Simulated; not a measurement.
# Simulated STM of 1T-NbSTe, 2 layers, AA, part 2 of 4

Aim: Tersoff-Hamann images and vacuum spectra of 1T-NbSTe, 2 layers, AA.

Plane-wave DFT, PBE-D4, built-in PAW (the session's first sound run).

So far. Step 2 (Relaxation): The lattice constant a goes from 3.724 to 3.489 Å.

**3. Images and spectra**

This step: plane-wave DFT, PBE-D4, built-in PAW; Tersoff-Hamann images.

In the Tersoff-Hamann model the current follows the density of the states between the Fermi level and the bias, at the tip's place. That density is a faint tail, so the mesh is dense, empty bands are added and converged tightly, and narrow windows give the spectrum.

The cell differs from the one that the last finished run ended in (c 50.398 → 26.667 Å).

The input, input.yaml:

```yaml
crystal:
  lattice:
    - [3.4894424471, 0.0, 0.0]
    - [-1.7447212235, 3.0219458042, 0.0]
    - [0.0, 0.0, 26.6669422928]
  atoms:
    - { symbol: Te, position: [0.6666666667, 0.3333333333, 0.3187467054] }
    - { symbol: Nb, position: [0.0, 0.0, 0.3923230922] }
    - { symbol: S, position: [0.3333333333, 0.6666666667, 0.4457440253] }
    - { symbol: Te, position: [0.6666666667, 0.3333333333, 0.5544151312] }
    - { symbol: Nb, position: [0.0, 0.0, 0.6278675721] }
    - { symbol: S, position: [0.3333333333, 0.6666666667, 0.6812532946] }
kpoints:
  mp_grid: { grid: [18, 18, 1] }
hamiltonian:
  xc: pbe
  dispersion: d4
scf:
  occupations: { method: fermi_dirac, width: 0.05 }
  convergence: { dr2_threshold: 1.0e-09 }
  n_extra_bands: 13
efield:
  axis: 3
  dipole_correction: true
  ramp_position: 0.97
  ramp_width: 0.06
output:
  band_densities:
    - { e_range: [-0.8, 0] }
    - { e_range: [-2.0, 0] }
    - { e_range: [-3.0, 0] }
    - { e_range: [0, 0.8] }
    - { e_range: [0, 2.0] }
    - { e_range: [0, 3.0] }
    - { e_range: [-3.0, -2.8] }
    - { e_range: [-2.8, -2.6] }
    - { e_range: [-2.6, -2.4] }
    - { e_range: [-2.4, -2.2] }
    - { e_range: [-2.2, -2.0] }
    - { e_range: [-2.0, -1.8] }
    - { e_range: [-1.8, -1.6] }
    - { e_range: [-1.6, -1.4] }
    - { e_range: [-1.4, -1.2] }
    - { e_range: [-1.2, -1.0] }
    - { e_range: [-1.0, -0.8] }
    - { e_range: [-0.8, -0.6] }
    - { e_range: [-0.6, -0.4] }
    - { e_range: [-0.4, -0.2] }
    - { e_range: [-0.2, 0.0] }
    - { e_range: [0.0, 0.2] }
    - { e_range: [0.2, 0.4] }
    - { e_range: [0.4, 0.6] }
    - { e_range: [0.6, 0.8] }
    - { e_range: [0.8, 1.0] }
    - { e_range: [1.0, 1.2] }
    - { e_range: [1.2, 1.4] }
    - { e_range: [1.4, 1.6] }
    - { e_range: [1.6, 1.8] }
    - { e_range: [1.8, 2.0] }
    - { e_range: [2.0, 2.2] }
    - { e_range: [2.2, 2.4] }
    - { e_range: [2.4, 2.6] }
    - { e_range: [2.6, 2.8] }
    - { e_range: [2.8, 3.0] }
  band_residual_tolerance: 0.0001
  dos: { projected: true, e_range: [-5, 4] }
  write_potential: true
  write_density: true
  volumetric_format: npy
```

Command:

```sh
dft run input.yaml --threads 4 --pin off --max-ram 6144MiB --backend cpu --events-out ev --progress --plain --runs-dir out
```

Numbers of over 12 decimals in the logs are rounded to 6 here.

Output:

```text
[...]
Crystal: 6 atoms, lattice volume = 281.200 Å³
Basis set: ecut = 420 eV, 5459 PW (Γ)
Bands: 48, of which v1, the nominal top of the filled ones, is band 35 counted from 1 (34 counted from 0)
Symmetry: 6 space group operations
[...]
k-points: 37 of 324 (time reversal used)
[...]
SCF iter   1: F=—  HF=-24875.149310 eV  |F-HF|=—  |Δ(HF+E_count)|=         —  Δρ=1.09e-2  dr2=1.16e1  ethr=1.77e-3  p=-0.112 e·Å  D=-7.20e-2 V/Å  ΔV_dip=1.92 eV  dr2_dipole=5.80e0  V_vac-E_F(+/−)=5.80/3.88 eV  ⟨swp⟩=8.5  Hψ=8296  notcnv=0  defer=68
efield: sawtooth ramp at fractional position 0.9700 (set: `efield.ramp_position`, or a place that a band, a saddle search or an elastic batch's reference lends), width 0.0600; the density the first Hamiltonian is built on has a dipole p = -0.112 e·Å; the dipole correction subtracts the counter field D = -7.20e-2 V/Å, which shifts the + side's vacuum level by +1.92 eV against the − side's; the planar-averaged density in the ramp window peaks in size at 3.0e-5 e/Å³
[...]
SCF iter   2: F=—  HF=-24874.968908 eV  |F-HF|=—  |Δ(HF+E_count)|=   1.80e-1  Δρ=4.56e-3  dr2=1.44e0  ethr=1.77e-3  p=-0.038 e·Å  D=-2.47e-2 V/Å  ΔV_dip=0.66 eV  dr2_dipole=6.84e-1  V_vac-E_F(+/−)=5.19/4.54 eV  ⟨swp⟩=2.1  Hψ=2291  notcnv=0  defer=145
[...]
SCF iter  11: F=-24874.949301 eV  HF=-24874.949301 eV  |F-HF|=1.38e-10  |Δ(HF+E_count)|=  4.37e-11  Δρ=8.28e-8  dr2=1.26e-10  ethr=1.43e-12  p=-0.051 e·Å  D=-3.26e-2 V/Å  ΔV_dip=0.87 eV  dr2_dipole=2.92e-11  V_vac-E_F(+/−)=5.23/4.36 eV  ⟨swp⟩=17.7  Hψ=7450  notcnv=0
SCF 1 converged in 11 iterations: F = -24874.949301 eV  dr2 = 1.26e-10
[...]
WARN: The output density's exchange-correlation potential varies sharply where the density is thin. Do not read a vacuum level from v_tot or v_xc, or from such a field of the output density. On a cell that repeats whose density bears no net charge and no dipole along the vacuum's axis use v_es (v_loc + v_h of the components); under efield.dipole_correction with no amplitude use v_es + v_field, which holds any externa [...]
SCF converged after 11 iterations
Free energy (F): -24874.949301 eV
[...]
Internal energy: -24874.907067 eV  (E = F + TS)
E sigma→0 (E₀):  -24874.928184 eV
Entropy (-TS):   -0.042234 eV (-7.039 meV/atom)
Fermi energy:    2.997057 eV
Dipole field:    D = -0.032625 V/Å  (p = -0.050699 e·Å, saw-weighted, corrected)
Work function:   Φ+ = 5.2268 eV   Φ− = 4.3568 eV
Levels:          The Fermi level and band energies are counted from a zero that moves with the ramp; work functions are not
[...]
--- Band table (eV; the first three rows and the last of 37) ---
  k-point 0: bands = [... 31 lower, 2.9965, 3.0136, 3.0136, 3.2528, 3.7264, 3.7264, 3.7399, 3.8694, ... 9 higher]
  k-point 1: bands = [... 31 lower, 2.7718, 2.8395, 2.8769, 3.1789, 3.3970, 3.8840, 3.9542, 4.0031, ... 9 higher]
  k-point 2: bands = [... 31 lower, 2.1425, 2.5615, 2.6259, 3.0944, 3.2301, 4.0390, 4.1445, 4.2517, ... 9 higher]
  k-point 36: bands = [... 31 lower, -0.0822, 0.1442, 0.2123, 3.6840, 3.9599, 4.1317, 4.1852, 4.2451, ... 9 higher]
--- Band densities, each state counted as filled ---
  window                                       electrons  max residual (eV)  cut levels
  e_range: [-0.8, 0]                            2.604938             8.3e-6           0
  e_range: [-2, 0]                              5.907407             8.3e-6           0
  e_range: [-3, 0]                             10.524691             8.3e-6           0
  e_range: [0, 0.8]                             1.975309             4.9e-5           0
  e_range: [0, 2]                               9.123457             4.9e-5           0
  e_range: [0, 3]                              11.679012             4.9e-5           0
  e_range: [-3, -2.8]                           0.456790             2.6e-6           0
  e_range: [-2.8, -2.6]                         0.993827             4.4e-6           0
  e_range: [-2.6, -2.4]                         1.148148             2.4e-6           0
  e_range: [-2.4, -2.2]                         0.888889             2.8e-6           0
  e_range: [-2.2, -2]                           1.129630             2.6e-6           0
  e_range: [-2, -1.8]                           0.672840             2.8e-6           0
  e_range: [-1.8, -1.6]                         0.666667             2.8e-6           0
  e_range: [-1.6, -1.4]                         0.370370             2.5e-6           0
  e_range: [-1.4, -1.2]                         0.666667             2.7e-6           0
  e_range: [-1.2, -1]                           0.296296             3.0e-6           0
  e_range: [-1, -0.8]                           0.629630             3.7e-6           0
  e_range: [-0.8, -0.6]                         0.518519             3.7e-6           0
  e_range: [-0.6, -0.4]                         0.444444             3.6e-6           0
  e_range: [-0.4, -0.2]                         0.851852             3.1e-6           0
  e_range: [-0.2, 0]                            0.790123             8.3e-6           0
  e_range: [0, 0.2]                             1.197531             2.5e-5           0
  e_range: [0.2, 0.4]                           0.450617             1.4e-5           0
  e_range: [0.4, 0.6]                           0.222222             4.9e-5           0
  e_range: [0.6, 0.8]                           0.104938             3.4e-5           0
  e_range: [0.8, 1]                             0.987654             3.3e-5           0
  e_range: [1, 1.2]                             1.172840             3.2e-5           0
  e_range: [1.2, 1.4]                           1.172840             3.4e-5           0
  e_range: [1.4, 1.6]                           1.222222             3.3e-5           0
  e_range: [1.6, 1.8]                           1.222222             3.5e-5           0
  e_range: [1.8, 2]                             1.370370             3.0e-5           0
  e_range: [2, 2.2]                             0.888889             2.7e-5           0
  e_range: [2.2, 2.4]                           0.000000                  -           0
  e_range: [2.4, 2.6]                           0.000000                  -           0
  e_range: [2.6, 2.8]                           0.333333             3.3e-5           0
  e_range: [2.8, 3]                             1.333333             3.4e-5           0
```

Wall time 15 s (4 threads of Arm Neoverse V2, shared host); peak memory 0.94 GiB; 58 s of CPU time.

The column dr2 measures how far the density is from self-consistency, as an energy; F and HF (Harris–Foulkes) agree once it is small.

Numbers from this step:

| Item | Value |
| --- | --- |
| energy at zero smearing | -24874.9282 eV |
| work function, upper face | 5.227 eV |
| work function, lower face | 4.357 eV |
| dipole along the normal | -0.05070 e·Å |
| decay constant at -0.8 V | 1.323 Å⁻¹ |
| decay constant at -2 V | 1.365 Å⁻¹ |
| decay constant at -3 V | 1.406 Å⁻¹ |
| decay constant at +0.8 V | 1.176 Å⁻¹ |
| decay constant at +2 V | 1.098 Å⁻¹ |
| decay constant at +3 V | 0.9861 Å⁻¹ |
| step between the vacuum levels | 0.8700 eV |

Tip height over the top atom over a1 and a2. Constant current at the density 2.747e-05 e/Å^3, sample bias +2 V.

Ten even steps from '_' (3.94 Å) to '@' (4.07 Å):
```
______..::----==++++********++++==----::..______
____..::--====++****######****++====--::..______
__..::--==++****####%%%%####****++==--::..______
..::--==++**####%%%%%%%%%%####**++==--::....__..
::--==++**####%%@@@@@@@@%%####**++==--::........
----==**####%%@@@@@@@@@@%%####**==----::......::
--==++**##%%@@@@@@@@@@@@%%##**++==--::::....::::
==++**##%%@@@@@@@@@@@@@@%%##**++==--::::::::::--
==++**##%%@@@@@@@@@@@@%%##**++====--::::::::--==
++**##%%%%@@@@@@@@@@%%%%##**++==--::::::::::--==
++**##%%%%@@@@@@@@%%%%##**++==----::::::::----==
++**####%%%%%%%%%%####**++====--::::::::::--====
++****############****++====--::::::::::::--====
++++****######****++++====--::::::..::::::--====
==++++********++++====----::::::....::::::----==
======++++++========----::::::......::::::----==
----========--------::::::::........::::::::----
--------------::::::::::::::::::::::::::::::::::
::::::::::::::::::::::::::::::::::::::::::::::::
................::::::::::::::::::::::::::......
________........::::::------------::::::........
__________....::::------======------::::....____
________....::::--================--::::....____
________..::----====++++++++++====----::..______
```
Columns: a1 from 0 to 0.958; rows upwards: a2 from 0 to 0.958.

Tip height over the top atom over a1 and a2. Constant current at the density 6.608e-05 e/Å^3, sample bias +3 V.

Ten even steps from '0' (3.958 Å) to '9' (4.026 Å):
```
001123566788887665321100
011234567888887654321100
112345678888887654321100
223456788999887654322111
334567889999887654332222
455678899999887655433333
566788999999887665443344
667889999999887665544455
778899999999887766555566
788899999998887766666667
788899999988877766666677
888888888888877777777777
788888888887777777777777
777777777777777777777777
766666666777777777777777
665555566666777777777666
554444555666777777776665
433333445566777777766554
322223344566777777665443
211122334566777776654332
111112334566777766543321
000012345667777766543210
000012345677777765432100
000123456777877765432100
```
Columns: a1 from 0 to 0.958; rows upwards: a2 from 0 to 0.958.

Tip height over the top atom over a1 and a2. Constant current at the density 1.205e-04 e/Å^3, sample bias -0.8 V.

Ten even steps from '_' (1.84 Å) to '@' (2.78 Å):
```
____::--==++**######%%%%%%%%######**++==--::____
..::--==++**####%%%%%%%%%%%%%%####**++==--::..__
::--==++**####%%%%%%@@@@%%%%%%####**++==--::....
--==++**##%%%%%%@@@@@@@@@@%%%%%%##**++==--::::::
==++**##%%%%@@@@@@@@@@@@@@@@%%%%##**++==--::::--
++**####%%@@@@@@@@@@@@@@@@@@%%####**++==------==
**####%%%%@@@@@@@@@@@@@@@@%%%%####**++==----==++
**##%%%%@@@@@@@@@@@@@@@@@@%%%%##**++++======++++
####%%%%@@@@@@@@@@@@@@@@%%%%####**++++====++++**
##%%%%@@@@@@@@@@@@@@@@@@%%%%##****++======++****
##%%%%@@@@@@@@@@@@@@@@%%%%####**++++====++++**##
##%%%%%%@@@@@@@@@@%%%%%%####****++++==++++****##
##%%%%%%%%@@@@%%%%%%%%####****++++====++++****##
####%%%%%%%%%%%%%%######****++++======++++****##
########%%%%########******++++========++++******
**##############******++++++==========++++++****
****************++++++++++============++++++++++
++++++++++++++++++++======================++++++
========================++++++++++++============
----------------======++++++++++++++======------
::::::::::::----==++++++********++++++==----::::
..__....::::--==++++**************++++==--::::..
______..::--==++++****########****++++==--::..__
____..::--==++****##############****++==--::..__
```
Columns: a1 from 0 to 0.958; rows upwards: a2 from 0 to 0.958.

Tip height over the top atom over a1 and a2. Constant current at the density 2.222e-06 e/Å^3, sample bias -0.8 V.

Ten even steps from '0' (3.80 Å) to '9' (4.12 Å):
```
001234566777777665432100
012345667888887665432100
123456778888887765432111
234567788999887765432111
345677899999987765432222
456778999999987765433333
566789999999987665443344
667889999999887665444445
678899999999887655444455
778899999998877655555556
778899999988776655555566
778889998887766655555666
778888888877666555555666
777777777776665555555666
666777766666655555555666
666666666555555555555555
555555555555555555555555
444444444455555555555444
333333344455555555554443
222222334455555555544332
111112334455666655443321
000112344556666655443211
000112345566666655432110
000123456677777665432100
```
Columns: a1 from 0 to 0.958; rows upwards: a2 from 0 to 0.958.

Density over a1 and a2. Constant height 4 Å over the top atom, sample bias +3 V.

Ten even steps from '_' (6.10 × 1e-5 e/Å³) to '@' (6.97 × 1e-5 e/Å³):
```
______..::--==++**####%%%%####**++==--::..______
____..::--==++**####%%%%%%####**++==--::..______
....::--==++**##%%%%%%%%%%%%##**++==--::....____
..::--==++**##%%%%@@@@@@%%%%##**++==--::........
::--==++**##%%%%@@@@@@@@%%%%##**++==--::::::::::
--==++**##%%%%@@@@@@@@@@%%%%##**++==------::----
==++**##%%%%@@@@@@@@@@@@%%%%##**++====--------==
++**##%%%%@@@@@@@@@@@@@@%%%%##**++++==========++
**####%%@@@@@@@@@@@@@@@@%%####****++++++++++++**
####%%%%@@@@@@@@@@@@@@%%%%####******++++++******
##%%%%%%@@@@@@@@@@@@%%%%%%####****************##
##%%%%%%%%%%%%%%%%%%%%%%########**********######
######%%%%%%%%%%%%##############################
################################################
************************####################****
++++++++++++++++++********##############********
================++++******############******++++
--------------====++++****##########****++++====
::::::::::::----==++++****########****++++==----
..........::----==++++****######****++++==----::
..____....::::--==++****########****++==--::::..
________..::----==++****######****++==----::..__
________..::--==++****########****++==--::..____
______....::--==++**##########**++==--::....____
```
Columns: a1 from 0 to 0.958; rows upwards: a2 from 0 to 0.958.

Local density of states 4 A over the top atom against energy, zero at the Fermi level; values in e/(Å³ eV):

```csv
energy (eV),mean over the cell,over S (atom 6),over Nb (atom 5)
-2.90,5.9e-7,1.2e-6,3.1e-7
-2.70,5.7e-7,1.0e-6,3.1e-7
-2.50,8.0e-7,1.4e-6,5.2e-7
-2.30,7.3e-7,1.3e-6,4.0e-7
-2.10,1.1e-6,2.0e-6,5.7e-7
-1.90,2.3e-6,3.3e-6,1.8e-6
-1.70,2.8e-6,3.7e-6,2.3e-6
-1.50,7.5e-7,1.1e-6,5.6e-7
-1.30,6.8e-7,1.2e-6,2.5e-7
-1.10,2.2e-7,3.0e-7,1.5e-7
-0.90,6.3e-7,1.1e-6,1.8e-7
-0.70,7.5e-7,1.2e-6,3.8e-7
-0.50,1.6e-6,2.4e-6,7.6e-7
-0.30,3.7e-6,5.5e-6,2.0e-6
-0.10,5.1e-6,6.7e-6,3.9e-6
0.10,2.1e-5,2.5e-5,1.8e-5
0.30,4.3e-6,5.2e-6,3.6e-6
0.50,3.3e-7,5.6e-7,7.5e-8
0.70,4.1e-7,5.6e-7,3.2e-7
0.90,1.2e-5,1.5e-5,1.0e-5
1.10,2.5e-5,2.9e-5,2.2e-5
1.30,2.4e-5,2.8e-5,2.1e-5
1.50,2.8e-5,3.2e-5,2.6e-5
1.70,1.5e-5,1.7e-5,1.3e-5
1.90,8.0e-6,9.8e-6,7.3e-6
2.10,4.2e-7,5.0e-7,2.2e-7
2.30,0,0,0
2.50,0,0,0
2.70,1.7e-5,1.5e-5,1.4e-5
2.90,1.8e-4,1.7e-4,1.7e-4
```

States from 0 to 0.8 eV. The planar mean of the window's density by height over the top atom:

```
height over the top atom (Å)  planar mean of the window's density (e/Å³)
                        1.50                                     0.00174
                        1.75                                      9.7e-4
                        2.00                                      5.4e-4
                        2.25                                      3.0e-4
                        2.50                                      1.7e-4
                        2.75                                      9.5e-5
                        3.00                                      5.3e-5
                        3.25                                      3.0e-5
                        3.50                                      1.7e-5
                        3.75                                      9.2e-6
                        4.00                                      5.1e-6
                        4.25                                      2.8e-6
                        4.50                                      1.6e-6
                        4.75                                      8.7e-7
                        5.00                                      4.8e-7
                        5.25                                      2.7e-7
                        5.50                                      1.5e-7
                        5.75                                      8.3e-8
                        6.00                                      4.6e-8
                        6.25                                      2.6e-8
                        6.50                                      1.4e-8
                        6.75                                      8.1e-9
```

Projected DOS per atom over height of the atomic layer and energy from the Fermi level. Layers: Te Nb S Te Nb S from below.

Ten even steps from '_' (0.00 states/eV) to '@' (2.45 states/eV), each cell a mean:
```
::++::::==..
::++::..++::
..**::..**--
____________
__**____++__
::@@__..@@__
::##..--##..
::++__::==__
__..____..__
..**....**..
..==....==..
..::__..::__
::::__::::__
::..__::....
--::..++::::
**::::++..::
==::::--....
::--==::++##
--++@@--**@@
::--++::::==
--..::..::==
==--==----++
```
Columns: height of the atomic layer (Å) from 8.5 to 18.2 (not evenly spaced); rows upwards: energy from the Fermi level (eV) from -4.97 to 3.92.

Band density in the ca plane at fractional y = 0.000, with atoms of Nb within 0.2 Å of it.

Values in Å⁻³, 5 rows by 16 columns, each cell a mean:
```
0.00 0.00 0.00 0.00 0.00 0.01 0.06 0.12 0.06 0.01 0.00 0.01 0.03 0.11 0.07 0.01
0.00 0.00 0.00 0.00 0.01 0.02 0.03 0.04 0.02 0.01 0.00 0.01 0.02 0.04 0.02 0.01
0.00 0.00 0.00 0.00 0.01 0.02 0.02 0.02 0.01 0.01 0.01 0.02 0.02 0.02 0.01 0.01
0.00 0.00 0.00 0.00 0.00 0.02 0.03 0.07 0.03 0.01 0.00 0.01 0.02 0.06 0.03 0.01
0.00 0.00 0.00 0.00 0.00 0.01 0.08 0.13 0.07 0.01 0.00 0.00 0.04 0.12 0.08 0.01
```
Columns run along c (16.0 Å, from fractional 0.12 to 0.72 of the cell), rows up along a (3.5 Å). Atoms in or near the plane, at fractional coordinates: Nb at (0.39, 0.00), Nb at (0.63, 0.00).

(Continued in part 3 of 4.)

[Logs are printed without paths, hosts, clocks, repeated set-up lines and the standing remarks that a program may print on its own settings, such as how far it seeks lower states.]

[Hosts, paths, dates, database ids (printed as entryN), source tags and the programs' standing remarks are cut or masked in the printed files.]
